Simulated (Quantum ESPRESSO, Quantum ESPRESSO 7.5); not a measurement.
## germanene, 2 layers, AB stacking, stepped through the field along the normal

Aim: how the results for germanene, 2 layers, AB stacking change with the field along the normal.

Calculated with Quantum ESPRESSO 7.5; plane-wave DFT, PBE, GBRV ultrasoft pseudopotentials (geometry by pw.x at PBE-D3(BJ), GBRV ultrasoft).

## Step 1: The starting structure

The cell holds 4 atoms: 4 Ge. Cell: a = 4.060 Å, b = 4.060 Å, c = 21.580 Å, α = 90.0°, β = 90.0°, γ = 120.0°. It derives from Ge. Vacuum lies along c.

Set-up: Cell and atoms are relaxed without a field with a D3(BJ) correction and then held. Sawtooth field with dipole correction, 17 Å of vacuum in the starting cell, Fermi-Dirac smearing of 0.002 Ry; bands along a path at each field.

Members -0.05, 0.1, -0.1, 0.2, -0.2, 0.3 and -0.3 took the same steps and show in the table alone.

This sheet is a model structure: its symmetry is held, and its stability is not tested here.

## Step 2: Relaxing cell and ions of the reference

What the set-up leaves free in this member is relaxed.

File ref.relax.in:

```
&control
  prefix = 'ref.relax'
  outdir = './out'
  pseudo_dir = './pseudo'
  nstep = 80
  forc_conv_thr = 0.0004
  calculation = 'vc-relax'
  etot_conv_thr = 1e-06
/
&system
  ibrav = 0
  nat = 4
  ntyp = 1
  ecutwfc = 50
  ecutrho = 250
  vdw_corr = 'grimme-d3'
  dftd3_version = 4
  occupations = 'smearing'
  smearing = 'fd'
  degauss = 0.004
/
&electrons
  conv_thr = 1e-09
  mixing_beta = 0.4
  electron_maxstep = 120
  mixing_mode = 'plain'
/
&ions
/
&cell
  cell_dofree = '2Dxy'
  press_conv_thr = 0.3
/
ATOMIC_SPECIES
  Ge  72.6300  ge_pbe_v1.4.uspp.F.UPF
CELL_PARAMETERS angstrom
  4.06000000000000 0.00000000000000 0.00000000000000
  -2.03000000000000 3.51606313936482 0.00000000000000
  0.00000000000000 0.00000000000000 21.58000000000000
ATOMIC_POSITIONS crystal
  Ge  0.666666666700 0.333333333300 0.393883225209
  Ge  0.333333333300 0.666666666700 0.425857275255
  Ge  0.000000000000 0.000000000000 0.574142724745
  Ge  0.666666666700 0.333333333300 0.606116774791
K_POINTS automatic
  12 12 1 0 0 0
```

Started as:

```console
$ OMP_NUM_THREADS=1 mpirun -n 4 pw.x -nk 4 -in ref.relax.in > ref.relax.out
```

The program printed:

```text
Program PWSCF v.7.5 starts
[citation notice left out]

     Parallel version (MPI & OpenMP), running on       4 processor cores
     Number of MPI processes:                 4
     Threads/MPI process:                     1

     MPI processes distributed on     1 nodes
[...]
Current dimensions of program PWSCF are:
     Max number of different atomic species (ntypx) = 10
     Max number of k-points (npk) =  40000
     Max angular momentum in pseudopotentials (lmaxx) =  4
     Message from routine setup:
     using ibrav=0 with symmetry is DISCOURAGED, use correct ibrav instead

     K-points division:     npool     =       4
     Subspace diagonalization in iterative solution of the eigenvalue problem:
     a serial algorithm will be used

     G-vector sticks info
     --------------------
     sticks:   dense  smooth     PW     G-vecs:    dense   smooth      PW
     Sum        1027     817    241               138895    99375   15579

     Using Slab Decomposition

     bravais-lattice index     =            0
     lattice parameter (alat)  =       7.6723  a.u.
     unit-cell volume          =    2078.8863 (a.u.)^3
     number of atoms/cell      =            4
     number of atomic types    =            1
     number of electrons       =        56.00
     number of Kohn-Sham states=           34
     kinetic-energy cutoff     =      50.0000  Ry
     charge density cutoff     =     250.0000  Ry
     scf convergence threshold =      1.0E-09
     mixing beta               =       0.4000
     number of iterations used =            8  plain     mixing
     energy convergence thresh.=      1.0E-06
     force convergence thresh. =      4.0E-04
     press convergence thresh. =      3.0E-01
     Exchange-correlation=  SLA  PW   PBX  PBC
                           (   1   4   3   4   0   0   0)
     nstep                     =           80

     celldm(1)=   7.672288  celldm(2)=   0.000000  celldm(3)=   0.000000
     celldm(4)=   0.000000  celldm(5)=   0.000000  celldm(6)=   0.000000

     crystal axes: (cart. coord. in units of alat)
               a(1) = (   1.000000   0.000000   0.000000 )
               a(2) = (  -0.500000   0.866025   0.000000 )
               a(3) = (   0.000000   0.000000   5.315271 )

     reciprocal axes: (cart. coord. in units 2 pi/alat)
               b(1) = (  1.000000  0.577350 -0.000000 )
               b(2) = (  0.000000  1.154701  0.000000 )
               b(3) = (  0.000000 -0.000000  0.188137 )

     PseudoPot. # 1 for Ge read from file:
     ./pseudo/ge_pbe_v1.4.uspp.F.UPF
     Pseudo is Ultrasoft + core correction, Zval = 14.0
     Generated by new atomic code, or converted to UPF format
     Using radial grid of  873 points,  6 beta functions with:
                l(1) =   0
                l(2) =   0
                l(3) =   1
                l(4) =   1
                l(5) =   2
                l(6) =   2
     Q(r) pseudized with  8 coefficients,  rinner =    1.400   1.400   1.400
                                                       1.400   1.400

     atomic species   valence    mass     pseudopotential
     Ge               14.00    72.63000     Ge( 1.00)

     12 Sym. Ops., with inversion, found ( 6 have fractional translation)

   Cartesian axes

     site n.     atom                  positions (alat units)
         1        Ge     tau(   1) = (   0.5000000   0.2886751   2.0935961  )
         2        Ge     tau(   2) = (  -0.0000000   0.5773503   2.2635468  )
         3        Ge     tau(   3) = (   0.0000000   0.0000000   3.0517241  )
         4        Ge     tau(   4) = (   0.5000000   0.2886751   3.2216749  )

     --------------------------------------------
     DFT-D3 Dispersion Correction (3-body terms):
     --------------------------------------------
       Reference C6 values for interpolation:

         atom   Coordination number   C6
         Ge         0.000           727.09
         Ge         0.943           633.70
         Ge         1.945           573.31
         Ge         2.919           459.90
         Ge         3.897           360.58

       Values used:

         atom   Coordination number  R0_AB[au]  C6      C8
         Ge         2.949            3.649    458.86  42262.38
         Ge         2.988            3.649    457.42  42129.27
         Ge         2.988            3.649    457.42  42129.27
         Ge         2.949            3.649    458.86  42262.38

         Molecular C6 ( Ry / a.u.^6 ) =      7330.22

     number of k points=    19  Fermi-Dirac smearing, width (Ry)=  0.0040
                       cart. coord. in units 2pi/alat
        k(    1) = (   0.0000000   0.0000000   0.0000000), wk =   0.0138889
        k(    2) = (   0.0000000   0.0962250   0.0000000), wk =   0.0833333
        k(    3) = (   0.0000000   0.1924501   0.0000000), wk =   0.0833333
        k(    4) = (   0.0000000   0.2886751   0.0000000), wk =   0.0833333
        k(    5) = (   0.0000000   0.3849002   0.0000000), wk =   0.0833333
        k(    6) = (   0.0000000   0.4811252   0.0000000), wk =   0.0833333
        k(    7) = (   0.0000000  -0.5773503   0.0000000), wk =   0.0416667
        k(    8) = (   0.0833333   0.1443376   0.0000000), wk =   0.0833333
        k(    9) = (   0.0833333   0.2405626   0.0000000), wk =   0.1666667
        k(   10) = (   0.0833333   0.3367877   0.0000000), wk =   0.1666667
[...]
k(   19) = (   0.3333333   0.5773503   0.0000000), wk =   0.0277778

     Dense  grid:   138895 G-vectors     FFT dimensions: (  45,  45, 216)

     Smooth grid:    99375 G-vectors     FFT dimensions: (  36,  36, 192)

     Estimated max dynamical RAM per process >     249.59 MB

     Estimated total dynamical RAM >     896.62 MB

     Initial potential from superposition of free atoms

     starting charge      55.9965, renormalised to      56.0000

     negative rho (up, down):  2.644E-04 0.000E+00
     Starting wfcs are   36 randomized atomic wfcs

     total cpu time spent up to now is        2.2 secs

     per-process dynamical memory:   135.9 Mb

     Self-consistent Calculation

     iteration #  1     ecut=    50.00 Ry     beta= 0.40
     Davidson diagonalization with overlap
     ethr =  1.00E-02,  avg # of iterations =  4.1

     Threshold (ethr) on eigenvalues was too large:
     Diagonalizing with lowered threshold

     Davidson diagonalization with overlap
     ethr =  1.12E-04,  avg # of iterations =  4.2

     negative rho (up, down):  3.478E-04 0.000E+00

     total cpu time spent up to now is       10.4 secs

     total energy              =    -854.52900692 Ry
[...]
Davidson diagonalization with overlap
     ethr =  4.21E-09,  avg # of iterations =  3.0

     negative rho (up, down):  4.871E-04 0.000E+00

     total cpu time spent up to now is       91.3 secs

     total energy              =    -854.52983330 Ry
     estimated scf accuracy    <       0.00000253 Ry

[...]
iteration #  6     ecut=    50.00 Ry     beta= 0.40
[...]
negative rho (up, down):  4.889E-04 0.000E+00

[...]
End of self-consistent calculation

[...]
the Fermi energy is    -0.8272 ev

!    total energy              =    -854.52983375 Ry
     estimated scf accuracy    <          4.2E-11 Ry
     smearing contrib. (-TS)   =      -0.00026520 Ry
     internal energy E=F+TS    =    -854.52956855 Ry

     The total energy is F=E-TS. E is the sum of the following terms:
     one-electron contribution =   -3022.55272734 Ry
     hartree contribution      =    1544.90983511 Ry
     xc contribution           =    -232.91307627 Ry
     ewald contribution        =     856.09067232 Ry
     DFT-D3 Dispersion         =      -0.06427236 Ry

     convergence has been achieved in   6 iterations

     negative rho (up, down):  4.889E-04 0.000E+00

     Forces acting on atoms (cartesian axes, Ry/au):

     atom    1 type  1   force =    -0.00000000   -0.00000000    0.00096350
     atom    2 type  1   force =    -0.00000000   -0.00000000    0.00354971
     atom    3 type  1   force =     0.00000000    0.00000000   -0.00354971
     atom    4 type  1   force =    -0.00000000   -0.00000000   -0.00096350

     Total force =     0.005202     Total SCF correction =     0.000016

     Computing stress (Cartesian axis) and pressure

     negative rho (up, down):  4.889E-04 0.000E+00
          total   stress  (Ry/bohr**3)                   (kbar)     P=       -4.76
  -0.00004035   0.00000000   0.00000000           -5.94        0.00        0.00
  -0.00000000  -0.00004035   0.00000000           -0.00       -5.94        0.00
  -0.00000000  -0.00000000  -0.00001643           -0.00       -0.00       -2.42

     Energy error            =      2.8E-04 Ry
     Gradient error          =      3.5E-03 Ry/Bohr
     Cell gradient error     =      5.9E+00 kbar

     number of scf cycles    =   3
     number of bfgs steps    =   2

     enthalpy           old  =    -854.5295534593 Ry
     enthalpy           new  =    -854.5298337526 Ry

     CASE: enthalpy          _new < enthalpy          _old

     new trust radius        =       0.0189892468 bohr
     new conv_thr            =            8.9E-11 Ry

     new unit-cell volume =   2059.25536 a.u.^3 (   305.15016 Ang^3 )
     density =      1.58093 g/cm^3

CELL_PARAMETERS (angstrom)
   4.040785206  -0.000000000   0.000000000
  -2.020392603   3.499422640   0.000000000
   0.000000000   0.000000000  21.580000000

ATOMIC_POSITIONS (crystal)
Ge               0.6666666667        0.3333333333        0.3939918376
Ge               0.3333333333        0.6666666667        0.4262111683
Ge               0.0000000000        0.0000000000        0.5737888317
Ge               0.6666666667        0.3333333333        0.6060081624

[...]
NEW-OLD atomic charge density approx. for the potential
     New effective cutoffs (rho, wfc):  252.25   50.47

     negative rho (up, down):  4.818E-04 0.000E+00

     total cpu time spent up to now is      114.3 secs

     per-process dynamical memory:   144.3 Mb

[...]
!    total energy              =    -854.53020142 Ry
[...]
Total force =     0.005247     Total SCF correction =     0.000016
[...]
number of bfgs steps    =   3
[...]
new trust radius        =       0.0284838702 bohr
[...]
!    total energy              =    -854.53063112 Ry
[...]
Total force =     0.005290     Total SCF correction =     0.000034
[...]
number of bfgs steps    =   4
[...]
new trust radius        =       0.0427258052 bohr
[...]
!    total energy              =    -854.53099316 Ry
[...]
Total force =     0.005237     Total SCF correction =     0.000041
[...]
number of bfgs steps    =   5
[...]
new trust radius        =       0.0206707284 bohr
[...]
!    total energy              =    -854.53106733 Ry
[...]
Total force =     0.005004     Total SCF correction =     0.000020
[...]
number of bfgs steps    =   6
[...]
new trust radius        =       0.0096200766 bohr
[...]
number of bfgs steps    =  13
[...]
new trust radius        =       0.0426587230 bohr
[...]
!    total energy              =    -854.53204093 Ry
[...]
Total force =     0.011092     Total SCF correction =     0.000058
[...]
number of bfgs steps    =  14
[...]
new trust radius        =       0.0469245954 bohr
[...]
Self-consistent Calculation

     iteration #  1     ecut=    50.00 Ry     beta= 0.40
     Davidson diagonalization with overlap
     ethr =  1.00E-06,  avg # of iterations =  6.1

     negative rho (up, down):  4.954E-04 0.000E+00

     total cpu time spent up to now is      605.3 secs

     total energy              =    -854.53217719 Ry
     estimated scf accuracy    <       0.00021494 Ry

[...]
iteration #  8     ecut=    50.00 Ry     beta= 0.40
[...]
negative rho (up, down):  5.060E-04 0.000E+00

[...]
End of self-consistent calculation

          k = 0.0000 0.0000 0.0000 ( 12481 PWs)   bands (ev):

   -25.1342 -25.1342 -25.1325 -25.1325 -25.0700 -25.0700 -25.0694 -25.0694
   -25.0617 -25.0609 -24.9790 -24.9775 -24.8785 -24.8785 -24.8784 -24.8784
   -24.8479 -24.8479 -24.8443 -24.8443 -12.1796 -11.6935  -5.2653  -3.4384
    -0.9550  -0.9550  -0.9249  -0.9249   0.0408   0.4522   1.2876   2.9252
     2.9252   3.0703

          k = 0.0000 0.0976 0.0000 ( 12427 PWs)   bands (ev):

   -25.1361 -25.1359 -25.1343 -25.1342 -25.0746 -25.0737 -25.0665 -25.0660
   -25.0546 -25.0541 -24.9766 -24.9755 -24.8861 -24.8856 -24.8849 -24.8844
   -24.8440 -24.8415 -24.8406 -24.8382 -12.1007 -11.6170  -5.2464  -3.6134
    -1.9547  -1.5182  -1.2065  -1.0016   0.9179   1.1688   1.3139   2.5804
     3.2026   3.2530

          k = 0.0000 0.1952 0.0000 ( 12447 PWs)   bands (ev):

   -25.1396 -25.1395 -25.1380 -25.1377 -25.0810 -25.0799 -25.0582 -25.0576
   -25.0444 -25.0439 -24.9691 -24.9688 -24.8996 -24.8985 -24.8982 -24.8970
   -24.8388 -24.8357 -24.8300 -24.8272 -11.8653 -11.3894  -5.2950  -4.3085
    -3.0912  -1.9608  -1.6439  -1.3169   1.1516   1.3238   1.7581   2.7902
     3.4920   3.6382

          k = 0.0000 0.2928 0.0000 ( 12445 PWs)   bands (ev):

   -25.1429 -25.1415 -25.1410 -25.1390 -25.0881 -25.0869 -25.0487 -25.0475
   -25.0386 -25.0380 -24.9569 -24.9554 -24.9133 -24.9115 -24.9099 -24.9087
   -24.8374 -24.8346 -24.8193 -24.8169 -11.4788 -11.0190  -5.8281  -5.3404
    -3.6035  -2.0837  -1.9051  -1.6954   0.5934   1.2054   1.6148   2.8398
     3.7499   4.1415

          k = 0.0000 0.3904 0.0000 ( 12405 PWs)   bands (ev):

   -25.1451 -25.1438 -25.1386 -25.1366 -25.0963 -25.0951 -25.0406 -25.0392
   -25.0388 -25.0382 -24.9406 -24.9385 -24.9245 -24.9223 -24.9168 -24.9158
   -24.8407 -24.8384 -24.8110 -24.8089 -10.9560 -10.5300  -6.8291  -6.3964
    -3.4103  -2.4355  -2.0172  -1.6628  -0.0285   0.8203   1.3708   2.5257
     3.9867   4.5773

          k = 0.0000 0.4881 0.0000 ( 12413 PWs)   bands (ev):

   -25.1462 -25.1448 -25.1325 -25.1311 -25.1054 -25.1037 -25.0426 -25.0413
   -25.0354 -25.0332 -24.9317 -24.9291 -24.9281 -24.9267 -24.9176 -24.9142
   -24.8467 -24.845
[key lines of the parts left out:]
total energy              =    -854.53225690 Ry
the Fermi energy is    -0.7867 ev
convergence has been achieved in   8 iterations
```

Run time: 14 min. Hardware: 4 MPI ranks of Arm Neoverse V1, shared host; peak memory 1.1 GiB; 57 min of CPU time.

Step by step:

```
step  energy less that of the first step (eV)  largest force (eV/Å)  volume (Å³)
   1                                   0.0000                0.0871       308.06
   2                                  -0.0038                0.0893       307.28
   3                                  -0.0076                0.0913       306.43
   4                                  -0.0126                0.0926       305.15
   5                                  -0.0184                0.0936       303.24
   6                                  -0.0234                0.0927       300.38
   7                                  -0.0244                0.0872       299.00
   8                                  -0.0250                0.0783       298.60
   9                                  -0.0257                0.0676       298.39
  10                                  -0.0269                0.0592       298.24
  11                                  -0.0285                0.0801       298.13
  12                                  -0.0307                0.1074       298.11
  13                                  -0.0332                0.1417       298.22
  14                                  -0.0358                0.1731       298.51
  15                                  -0.0376                0.1693       298.83
  16                                  -0.0406                0.1386       299.37
  17                                  -0.0443                0.0511       300.34
  18                                  -0.0450                0.0135       300.36
  19                                  -0.0451                0.0005       300.09
  20                                  -0.0452                0.0009       299.94
  21                                  -0.0440                0.0011       299.94
```

```
cell as run  before  after  change
      a (Å)   4.060  4.006  -1.3 %
      b (Å)   4.060  4.006  -1.3 %
```

The atoms that moved most (Å, along periodic axes as changes of fractional coordinates times the final cell, across vacuum about the mean position):

```
atom     dx     dy      dz  length
 Ge2  0.000  0.000   0.194   0.194
 Ge3  0.000  0.000  -0.194   0.194
 Ge4  0.000  0.000  -0.148   0.148
 Ge1  0.000  0.000   0.148   0.148
```

 The last row is no step: it is a fresh SCF in the final cell with a new plane-wave basis, +1 meV from the row before.

Numbers from this step:

- free energy: -11626.5071 eV
- energy at zero smearing: -11626.5045 eV
- Fermi energy: -0.7902 eV

[end of part 1 of 4]

[Logs are printed without paths, hosts, clocks, repeated set-up lines and the standing remarks that a program may print on its own settings, such as how far it seeks lower states.]

[Hosts, paths, dates, database ids (printed as entryN), source tags and the programs' standing remarks are cut or masked in the printed files.]

[Maps of the electrostatic potential energy from the unnamed code leave out the sawtooth potential of an applied field or a dipole correction, so their vacuum need not be flat; planar profiles and work functions include it.]
